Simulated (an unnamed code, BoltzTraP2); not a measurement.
# MgPbSe2 (invented, alpha-NaFeO2 type): band edges, effective masses and transport

Wanted: the gap, valleys, effective masses and constant-relaxation-time transport of MgPbSe2 (invented, alpha-NaFeO2 type).

Main program and level: unnamed code; DFT LDA, scalar-relativistic, plane waves, PAW.

### Step 1. The starting structure

It takes space group R-3m (No. 166, trigonal). Conventional cell: a = 4.151 Å, b = 4.151 Å, c = 20.334 Å, α = 90.00°, β = 90.00°, γ = 120.00°. Nearest to Mg lie 6 Se at 2.93 Å. Pb has 6 Se at 2.93 Å nearest. Nearest to Se lie 3 Mg at 2.93 Å and 3 Pb at 2.93 Å. Farther neighbours and most contacts between anions are not listed.

### Step 2. A first look on a coarse mesh

A cheap first run: it tells metal from semiconductor and sets the mesh and the occupations of what follows.

Contents of input.yaml:

```yaml
crystal:
  lattice:
    - [2.075358, 1.198209, 6.778092]
    - [-2.075358, 1.198209, 6.778092]
    - [0.0, -2.396417, 6.778092]
  atoms:
    - { symbol: Mg, position: [1.0, 0.0, 0.0] }
    - { symbol: Pb, position: [0.5, 0.5, 0.5] }
    - { symbol: Se, position: [0.25, 0.25, 0.25] }
    - { symbol: Se, position: [0.75, 0.75, 0.75] }
kpoints:
  mp_grid: { grid: [6, 6, 6] }
hamiltonian:
  xc: lda
scf:
  occupations: { method: gaussian, width: 0.1 }
output:
  forces: true
  stress: true
  eigenvalues: true
```

The run is started by

```sh
$ dft run input.yaml --threads 2 --pin off --max-ram 5120MiB --backend cpu --events-out ev --progress --plain --runs-dir out
```

Numbers of over 12 decimals in the logs are rounded to 6 here.

Log:

```text
basis.fft_grid_basis auto: the FFT boxes are laid along the combinations [[1, 0, -1], [0, 1, -1], [0, 0, 1]] of the cell's own vectors, 4.151, 4.151 and 7.189 Å long. The dense box has 30×30×50 points. Along the cell's own vectors, as sized, it would have 50×50×50, 2.78 times as many. Of the 12 symmetry operations that the crystal satisfies within crystal.symmetry.tolerance (time reversal apart; of a slab, those that [...]
Engine: dft, x86_64-unknown-linux-gnu
Pseudopotentials: kind: paw
Pseudopotential: Mg, paw, valence charge 10, recommended cutoff 420 eV (normal), Mg.paw
Pseudopotential: Pb, paw, valence charge 14, recommended cutoff 420 eV (normal), Pb.paw
Pseudopotential: Se, paw, valence charge 16, recommended cutoff 420 eV (normal), Se.paw
Functional definition: SPW92
  exchange = slater_x
  correlation = pw_c
Crystal: 4 atoms, lattice volume = 101.131 Å³
Basis set: ecut = 420 eV, 1943 PW (Γ), FFT grids on a1−a3, a2−a3, a3
Bands: 34, of which v1, the nominal top of the filled ones, is band 28 counted from 1 (27 counted from 0)
Symmetry: 12 space group operations
Space group: R-3m (ITA 166), of the structure as read, at distance tolerance 4.7e-5 Å
k-points: 32 of 216
Non-local potential: Mg, projectors of the file, l = 0: 3, l = 1: 2, l = 2: 1
Non-local potential: Pb, projectors of the file, l = 0: 2, l = 1: 2, l = 2: 2, l = 3: 2
Non-local potential: Se, projectors of the file, l = 0: 2, l = 1: 2, l = 2: 3, l = 3: 1
PAW form: soft (Blöchl's): semilocal exchange-correlation on the pseudo side does not see the compensation charge
PAW frozen core: Mg, regenerated for the run's functional, and the local potential with it (the file was generated under x = pbe(κ = 0.804, μ = 0.219515), c = pbe(β = 0.066725))
PAW frozen core: Pb, regenerated for the run's functional, and the local potential with it (the file was generated under x = pbe(κ = 0.804, μ = 0.219515), c = pbe(β = 0.066725))
PAW frozen core: Se, regenerated for the run's functional, and the local potential with it (the file was generated under x = pbe(κ = 0.804, μ = 0.219515), c = pbe(β = 0.066725))
PAW one-centre angular grid: Mg, 110 points (default); XC on 64 Gauss nodes
PAW one-centre angular grid: Pb, 590 points (default); XC on 64 Gauss nodes
PAW one-centre angular grid: Se, 590 points (default); XC on 64 Gauss nodes
Initial density: superposition of atomic densities (neutral atoms: chi_scale 0, normalization atom), corrected by the library's trained network
Initial wavefunctions: pseudopotential atomic-orbital guess
Functional: x = slater, c = lda
SCF iter   1: F=—  HF=-24273.556952 eV  |F-HF|=—  |Δ(HF+E_count)|=         —  Δρ=4.96e-3  dr2=1.33e-2  ethr=1.77e-3  ⟨swp⟩=6.6  Hψ=4331  notcnv=0
preconditioner: auto → Resta (q_TF=auto, 2.472 Å⁻¹)  ε∞=3.1  [insulator: Δε(μ)=1.116 eV  Ē_g=13.385 eV  σ=0.100 eV  W_gap=1.00  n_scr=28 (ndim 8)  ℏωp=19.5 eV  f_vac=0.009  D(μ)=0.00/eV (n_scr^D=0)  ε∞_Penn≈3.1]
SCF iter   2: F=—  HF=-24273.550132 eV  |F-HF|=—  |Δ(HF+E_count)|=   6.82e-3  Δρ=2.41e-3  dr2=3.11e-3  ethr=2.38e-5  ⟨swp⟩=2.0  Hψ=2102  notcnv=0
SCF iter   3: F=—  HF=-24273.549111 eV  |F-HF|=—  |Δ(HF+E_count)|=   1.02e-3  Δρ=4.65e-4  dr2=1.78e-4  ethr=5.56e-6  ⟨swp⟩=2.0  Hψ=1647  notcnv=0
automatic band count: iteration 3 solves 33 bands in place of 34: the levels show a gap, and the empty bands left out lie too high to hold charge; the band table lists the bands solved (type scf.n_extra_bands for more)
SCF iter   4: F=—  HF=-24273.549078 eV  |F-HF|=—  |Δ(HF+E_count)|=   3.33e-5  Δρ=8.90e-5  dr2=1.10e-5  ethr=3.17e-7  ⟨swp⟩=2.2  Hψ=1409  notcnv=0
SCF iter   5: F=—  HF=-24273.549073 eV  |F-HF|=—  |Δ(HF+E_count)|=   5.24e-6  Δρ=2.17e-5  dr2=4.92e-7  ethr=1.96e-8  ⟨swp⟩=2.0  Hψ=1900  notcnv=0
SCF iter   6: F=-24273.549073 eV  HF=-24273.549073 eV  |F-HF|=3.43e-8  |Δ(HF+E_count)|=   1.74e-7  Δρ=9.50e-6  dr2=7.29e-8  ethr=1.79e-10  ⟨swp⟩=8.3  Hψ=5047  notcnv=0
SCF 1 converged in 6 iterations: F = -24273.549073 eV  dr2 = 7.29e-8
  greatest PAW one-centre occupation: 1.000 electrons in one spin orbital (limit 2), on the Mg atom at site 0 (counted from 0), in its partial waves of l = 0
SCF converged after 6 iterations
Free energy (F): -24273.549073 eV
Harris-Foulkes:  -24273.549073 eV  (|F-HF|=3.43e-8)
Internal energy: -24273.549073 eV  (E = F + TS)
E sigma→0 (E₀):  -24273.549073 eV
Fermi energy:    8.516578 eV
--- Per-component energies (eV) ---
  E_band       = -1164.832141
  E_kinetic    = 604.206656
  E_local      = -7521.625687  (includes V_loc(G=0)·N_el)
  E_nonlocal   = -728.740466
  E_hartree    = 3393.517317
  E_xc         = -456.885360
  E_vxc        = -370.043872  (∫ρ·V_xc dr)
  E_paw        = -14026.031423  (= ΣΔE_a)
  E_vpaw       = 64.337323  (= ΣTr[D̂ρ^β])
  E_aug_tail   = -0.001150  (compensation charges beyond the density's cutoff)
  E_ewald      = -5542.496450
  E_core_change = 4.507490  (= ΣΔE_core)
  E_smearing   = -0.000000  (= −TS)
  E_closure    = 0.000000  (closes the sum)
  Σ components = -24273.549073   (vs F -24273.549073, Δ=0.00e0)
--- Forces (eV/Å), atoms counted from 1 ---
  atom   1  Mg    -0.00000000     0.00000000     0.00000000
  atom   2  Pb    -0.00000000     0.00000000     0.00000000
  atom   3  Se     0.00000000     0.00000003     1.37578404
  atom   4  Se    -0.00000000    -0.00000003    -1.37578404
  max |Σ_I F_I| component: 1.10e-28 eV/Å
--- Stress (GPa, compression-positive) ---
       -1.863129       0.000000       0.000000
        0.000000      -1.863129      -0.000000
        0.000000      -0.000000      -2.137996
  P = ⅓ Tr σ = -1.9548 GPa (-19.548 kbar)
--- Band table (eV; the first three rows and the last of 32) ---
  k-point 0: bands = [... 24 lower, 6.6251, 6.6537, 6.7710, 6.7710, 9.3317, 10.9812, 10.9812, 11.6300, ... 1 higher]
  k-point 1: bands = [... 24 lower, 6.2138, 6.5659, 6.6601, 7.6527, 9.5863, 10.7220, 11.5016, 12.9045, ... 1 higher]
  k-point 2: bands = [... 24 lower, 5.6450, 6.0564, 6.3745, 7.1758, 9.6559, 11.4023, 12.1432, 12.7098, ... 1 higher]
  k-point 31: bands = [... 24 lower, 6.4476, 6.9402, 6.9402, 7.9541, 9.0792, 11.2917, 11.2917, 12.4074, ... 1 higher]
```

Elapsed: 3.6 s, on 2 threads of Intel Xeon Platinum 8488C (Sapphire Rapids), shared host; peak memory 0.47 GiB; 5.5 s of CPU time.

In the SCF lines HF is the Harris–Foulkes energy and dr2 the Hartree energy of the density residual, in eV; the loop may stop once dr2 is under the threshold and the program's other checks hold. Hψ counts applications of the Hamiltonian.

Numbers from this step:

| Property | Result |
| --- | --- |
| free energy | -24273.5491 eV |
| pressure | -1.955 GPa |
| energy per atom | -6068.3873 eV |
| volume per atom | 25.28 Å³ |
| VBM k | -0.5, -0.5, -0.5 |
| CBM k | -0.5, -0.5, -0.5 |
| gap on the ground-state mesh | 1.125 eV |
| direct gap on the ground-state mesh | 1.125 eV |

Force by atom:

```
atom  x (eV/Å)  y (eV/Å)  z (eV/Å)  size
 Mg1      0.00      0.00      0.00  0.00
 Pb2      0.00      0.00      0.00  0.00
 Se3      0.00      0.00      1.38  1.38
 Se4      0.00      0.00     -1.38  1.38
```

The cell starts stretched (-2.0 GPa), and the mesh shows a gap of 1.13 eV.

### Step 3. Rough relaxation

The start is far from rest, so a rough relaxation on the coarse mesh comes first.

input.yaml: that of step 2 with these lines changed.

```diff
@@ -20 +20,6 @@
   eigenvalues: true
+relax:
+  adjacent_minimum: "off"
+  f_tol: 0.05
+  max_steps: 80
+  cell: { stress_tol: 0.5 }
```

Log:

```text
[...]
Crystal: 4 atoms, lattice volume = 101.131 Å³
Basis set: ecut = 420 eV, 1943 PW (Γ), FFT grids on a1−a3, a2−a3, a3
Bands: 34, of which v1, the nominal top of the filled ones, is band 28 counted from 1 (27 counted from 0)
Symmetry: 12 space group operations
[...]
k-points: 32 of 216
[...]
SCF iter   1: F=—  HF=-24273.556952 eV  |F-HF|=—  |Δ(HF+E_count)|=         —  Δρ=4.96e-3  dr2=1.33e-2  ethr=1.77e-3  ⟨swp⟩=6.6  Hψ=4331  notcnv=0
[...]
SCF iter   6: F=-24273.549073 eV  HF=-24273.549073 eV  |F-HF|=3.42e-8  |Δ(HF+E_count)|=   1.74e-7  Δρ=9.49e-6  dr2=7.29e-8  ethr=1.79e-10  ⟨swp⟩=9.2  Hψ=5538  notcnv=0
SCF 1 converged in 6 iterations: F = -24273.549073 eV  dr2 = 7.29e-8
[...]
relax step   1: F+E_penalty+E_count = -24273.54907270 eV  Δ(F+E_penalty+E_count) = +0.000e0 eV  max|allowed force component| = 1.376e0 eV/Å  Δτ_max = 0.0000 Å  P = -1.955 GPa  Ω = 101.131 Å³  (6 SCF iters, dr2 threshold 1.00e-7 eV, accepted)
Crystal: 4 atoms, lattice volume = 98.671 Å³
Basis set: ecut = 420 eV, 1901 PW (Γ), FFT grids on a1−a3, a2−a3, a3
[...]
iter 1 solved again at ethr=1.28e-4 eV; its pass at ethr=3.10e-3 eV (dr2=7.19e-2 eV) is discarded
[...]
SCF iter   6: F=-24273.897477 eV  HF=-24273.897477 eV  |F-HF|=6.17e-8  |Δ(HF+E_count)|=   3.90e-6  Δρ=1.55e-5  dr2=3.13e-7  ethr=7.14e-10  ⟨swp⟩=7.2  Hψ=5333  notcnv=0
SCF 2 converged in 6 iterations: F = -24273.897477 eV  dr2 = 3.13e-7
relax step   2: F+E_penalty+E_count = -24273.89747749 eV  Δ(F+E_penalty+E_count) = -3.484e-1 eV  max|allowed force component| = 2.134e-1 eV/Å  Δτ_max = 0.1952 Å  P = -2.333 GPa  Ω = 98.671 Å³  energy of the carried Pulay correction = +3.150e-4 eV  (6 SCF iters, dr2 threshold 4.00e-7 eV, accepted)
Crystal: 4 atoms, lattice volume = 94.160 Å³
Basis set: ecut = 420 eV, 1853 PW (Γ), FFT grids on a1−a3, a2−a3, a3
[...]
SCF iter   6: F=-24273.938287 eV  HF=-24273.938287 eV  |F-HF|=4.24e-8  |Δ(HF+E_count)|=   1.09e-6  Δρ=1.04e-5  dr2=8.04e-8  ethr=7.14e-10  ⟨swp⟩=7.2  Hψ=5203  notcnv=0
SCF 3 converged in 6 iterations: F = -24273.938287 eV  dr2 = 8.04e-8
relax step   3: F+E_penalty+E_count = -24273.93828671 eV  Δ(F+E_penalty+E_count) = -4.081e-2 eV  max|allowed force component| = 1.427e-1 eV/Å  Δτ_max = 0.0587 Å  P = +0.152 GPa  Ω = 94.160 Å³  energy of the carried Pulay correction = +9.130e-4 eV  (6 SCF iters, dr2 threshold 4.00e-7 eV, accepted)
[...]
relax step   4: F+E_penalty+E_count = -24273.94124736 eV  Δ(F+E_penalty+E_count) = -2.961e-3 eV  max|allowed force component| = 2.411e-3 eV/Å  Δτ_max = 0.0202 Å  P = -0.050 GPa  Ω = 94.569 Å³  energy of the carried Pulay correction = +8.577e-4 eV  (5 SCF iters, dr2 threshold 4.00e-7 eV, accepted)
[...]
SCF iter   4: F=-24273.940435 eV  HF=-24273.940435 eV  |F-HF|=8.99e-10  |Δ(HF+E_count)|=   3.61e-9  Δρ=1.41e-6  dr2=1.60e-9  ethr=7.14e-12  ⟨swp⟩=6.3  Hψ=4786  notcnv=0
SCF 5 converged in 4 iterations: F = -24273.940435 eV  dr2 = 1.60e-9
relax step   5: F+E_penalty+E_count = -24273.94043465 eV  Δ(F+E_penalty+E_count) = +8.127e-4 eV  max|allowed force component| = 2.345e-3 eV/Å  Δτ_max = 0.0000 Å  P = -0.052 GPa  Ω = 94.569 Å³  stress off target by 7.24e-2 GPa  SCF on the basis re-selected at this cell (its energy is not comparable with the rows above)  (4 SCF iters)
basis re-selected at this cell: Δ(F+E_penalty+E_count) = +8.127e-4 eV, ΔP = -0.002 GPa vs the last step (what re-selecting the basis moved, of the pressure what is left beyond the Pulay correction that the steps carried, after the strain that the cell walked since its last selection, with what the two solves' SCF thresholds leave and, on support functions, any second-order correction that the steps lacked; it is no measure of the basis error at this ecutwfc). The dense FFT grid was sized anew with the basis: this SCF ran on 27×27×48 points, the steps before it on 30×30×50, so part of this shift can come from that change (see relax.cell in the input reference). [rest of the remark cut]
SCF converged after 4 iterations
Free energy (F): -24273.940435 eV
[...]
Internal energy: -24273.940434 eV  (E = F + TS)
E sigma→0 (E₀):  -24273.940434 eV
Entropy (-TS):   -0.000000 eV (-0.000 meV/atom)
Fermi energy:    9.697558 eV
[...]
--- Forces (eV/Å), atoms counted from 1 ---
  atom   1  Mg     0.00000000     0.00000000     0.00000000
  atom   2  Pb    -0.00000000     0.00000000    -0.00000000
  atom   3  Se     0.00000000     0.00000000     0.00234546
  atom   4  Se     0.00000000    -0.00000000    -0.00234546
  max |Σ_I F_I| component: 4.04e-30 eV/Å
--- Stress (GPa, compression-positive) ---
       -0.072443       0.000000       0.000000
        0.000000      -0.072443       0.000000
        0.000000       0.000000      -0.009996
  P = ⅓ Tr σ = -0.0516 GPa (-0.516 kbar)
--- Band table (eV; the first three rows and the last of 32) ---
  k-point 0: bands = [... 24 lower, 7.5276, 7.5276, 7.7060, 7.7060, 10.7784, 11.9824, 11.9824, 13.1546, ... 2 higher]
  k-point 1: bands = [... 24 lower, 7.2333, 7.4427, 7.5263, 8.3655, 10.9708, 11.6844, 12.3540, 13.9593, ... 2 higher]
  k-point 2: bands = [... 24 lower, 6.7377, 6.8012, 6.9507, 7.9403, 10.7208, 11.7516, 12.6873, 13.5909, ... 2 higher]
  k-point 31: bands = [... 24 lower, 7.3135, 7.9150, 7.9150, 9.4311, 10.1850, 12.3506, 12.3506, 12.7950, ... 2 higher]
--- Relaxed structure (4 steps of the walk, 4 accepted, 1 SCFs on fresh bases) ---
  F+E_penalty+E_count = -24273.94043465 eV   max|allowed force component| = 2.345e-3 eV/Å   (the final SCF, on the basis selected at the relaxed cell)
  cell:  # Å, volume = 94.5691 Å³
    - [2.018841, 1.165578, 6.698140]
    - [-2.018841, 1.165578, 6.698140]
    - [0, -2.331156, 6.698141]
  atoms:
    - { symbol: Mg, position: [1.0, 1.1102230246251565e-16, 0.0] }
    - { symbol: Pb, position: [0.5, 0.5, 0.500000] }
    - { symbol: Se, position: [0.261494, 0.261494, 0.261494] }
    - { symbol: Se, position: [0.738506, 0.738506, 0.738506] }
```

The job ended after 12 s (2 threads; peak memory 0.48 GiB).

Relaxation path:

```
step  energy less that of the first step (eV)  largest force component (eV/Å)  pressure (GPa)  volume (Å³)
   1                                   0.0000                          1.3758           -1.95       101.13
   2                                  -0.3484                          0.2134           -2.33        98.67
   3                                  -0.3892                          0.1427            0.15        94.16
   4                                  -0.3922                          0.0024           -0.05        94.57
  5*                                  -0.3914                          0.0023           -0.05        94.57
```

Relaxation steps marked * repeat the geometry before them on a plane-wave basis chosen anew for their cell, so energy and pressure can jump there.

Forces are held to the 12 operations that the run works with; a distortion that breaks them can't arise in this run.

```
conventional cell, symmetrised  before   after  change
                         a (Å)   4.151   4.038  -2.7 %
                         b (Å)   4.151   4.038  -2.7 %
                         c (Å)  20.334  20.094  -1.2 %
              volume (Å³/atom)   25.28   23.64  -6.5 %
```

The atoms that moved most (Å, as changes of fractional coordinates times the final cell):

```
atom     dx     dy      dz  length
 Se3  0.000  0.000   0.231   0.231
 Se4  0.000  0.000  -0.231   0.231
```

Final coordinates:

```cif
data_structure
_symmetry_space_group_name_H-M 'P 1'
_symmetry_Int_Tables_number 1
_cell_length_a 7.0922
_cell_length_b 7.0922
_cell_length_c 7.0922
_cell_angle_alpha 33.077
_cell_angle_beta 33.077
_cell_angle_gamma 33.077
_cell_volume 94.57
loop_
_atom_site_label
_atom_site_type_symbol
_atom_site_fract_x
_atom_site_fract_y
_atom_site_fract_z
_atom_site_occupancy
Mg1 Mg 0.00000 0.00000 0.00000 1
Pb2 Pb 0.50000 0.50000 0.50000 1
Se3 Se 0.26149 0.26149 0.26149 1
Se4 Se 0.73851 0.73851 0.73851 1
```

Numbers from this step:

```
free energy                         : -24273.9404 eV
pressure                            : -0.05163 GPa
energy per atom                     : -6068.4851 eV
volume per atom                     : 23.64 Å³
CBM k                               : 0, -0.5, -0.5
gap on the ground-state mesh        : 0.5517 eV
direct gap on the ground-state mesh : 0.7539 eV
```

The relaxation ends with a largest force component of 0.0023 eV/Å and a pressure of -0.05 GPa.

### Step 4. Relaxing the structure

Gaps and masses hang on the geometry, which is therefore relaxed at this level first.

Contents of input.yaml:

```yaml
crystal:
  lattice:
    - [2.018840839, 1.1655784665, 6.6981404834]
    - [-2.018840839, 1.1655784665, 6.6981404834]
    - [0.0, -2.331156439, 6.6981405694]
  atoms:
    - { symbol: Mg, position: [1.0, 0.0, 0.0] }
    - { symbol: Pb, position: [0.5, 0.5, 0.5] }
    - { symbol: Se, position: [0.2614943192, 0.2614943192, 0.2614943192] }
    - { symbol: Se, position: [0.7385056808, 0.7385056808, 0.7385056808] }
kpoints:
  mp_grid: { grid: [12, 12, 12] }
hamiltonian:
  xc: lda
scf:
  occupations: { method: gaussian, width: 0.02 }
output:
  forces: true
  stress: true
  eigenvalues: true
relax:
  adjacent_minimum: "off"
  f_tol: 0.005
  max_steps: 80
  cell: { stress_tol: 0.05 }
```

Log:

```text
[...]
Crystal: 4 atoms, lattice volume = 94.569 Å³
Basis set: ecut = 420 eV, 1865 PW (Γ), FFT grids on a1−a3, a2−a3, a3
Bands: 34, of which v1, the nominal top of the filled ones, is band 28 counted from 1 (27 counted from 0)
Symmetry: 12 space group operations
[...]
k-points: 189 of 1728
[...]
--- Relaxed structure (3 steps of the walk, 3 accepted, 1 SCFs on fresh bases) ---
[...]
cell:  # Å, volume = 94.4652 Å³
    - [2.016550, 1.164256, 6.705998]
    - [-2.016550, 1.164256, 6.705998]
    - [0, -2.328511, 6.705998]
  atoms:
    - { symbol: Mg, position: [1.0, 5.551115123125783e-17, 0.0] }
    - { symbol: Pb, position: [0.500000, 0.500000, 0.500000] }
    - { symbol: Se, position: [0.261444, 0.261444, 0.261444] }
    - { symbol: Se, position: [0.738556, 0.738556, 0.738556] }
[key lines of the parts left out:]
SCF converged after 4 iterations
Free energy (F): -24273.945288 eV
Fermi energy:    9.718484 eV
P = ⅓ Tr σ = 0.0072 GPa (0.072 kbar)
```

Elapsed: 38 s, on 2 threads; peak memory 0.77 GiB.

Step by step:

```
step  energy less that of the first step (eV)  largest force component (eV/Å)  pressure (GPa)  volume (Å³)
   1                                   0.0000                          0.0086           -0.06        94.57
   2                                  -0.0001                          0.0146            0.04        94.42
   3                                  -0.0001                          0.0005            0.01        94.47
  4*                                  -0.0001                          0.0005            0.01        94.47
```

Relaxation steps marked * repeat the geometry before them on a plane-wave basis chosen anew for their cell, so energy and pressure can jump there.

Forces are held to the 12 operations that the run works with; a distortion that breaks them can't arise in this run.

```
conventional cell, symmetrised  before   after  change
                         a (Å)   4.038   4.033  -0.1 %
                         b (Å)   4.038   4.033  -0.1 %
                         c (Å)  20.094  20.118  +0.1 %
              volume (Å³/atom)   23.64   23.62  -0.1 %
```

Final coordinates:

```xyz
4
Lattice="2.0165 1.1643 6.7060 -2.0165 1.1643 6.7060 0.0000 -2.3285 6.7060" Properties=species:S:1:pos:R:3 pbc="T T T"
Mg    2.0165    1.1643    6.7060
Pb    0.0000    0.0000   10.0590
Se    0.0000    0.0000    5.2597
Se    0.0000    0.0000   14.8583
```

This step gave:

```
free energy                         : -24273.9453 eV
pressure                            : 0.007210 GPa
energy per atom                     : -6068.4863 eV
volume per atom                     : 23.62 Å³
gap on the ground-state mesh        : 0.5446 eV
direct gap on the ground-state mesh : 0.7654 eV
```

[end of part 1 of 4]

[Launcher and loader lines and one remark on files are left out of these logs.]

[Logs are printed without paths, hosts, clocks, repeated set-up lines and the standing remarks that a program may print on its own settings, such as how far it seeks lower states.]

[Hosts, paths, dates, database ids (printed as entryN), source tags and the programs' standing remarks are cut or masked in the printed files.]
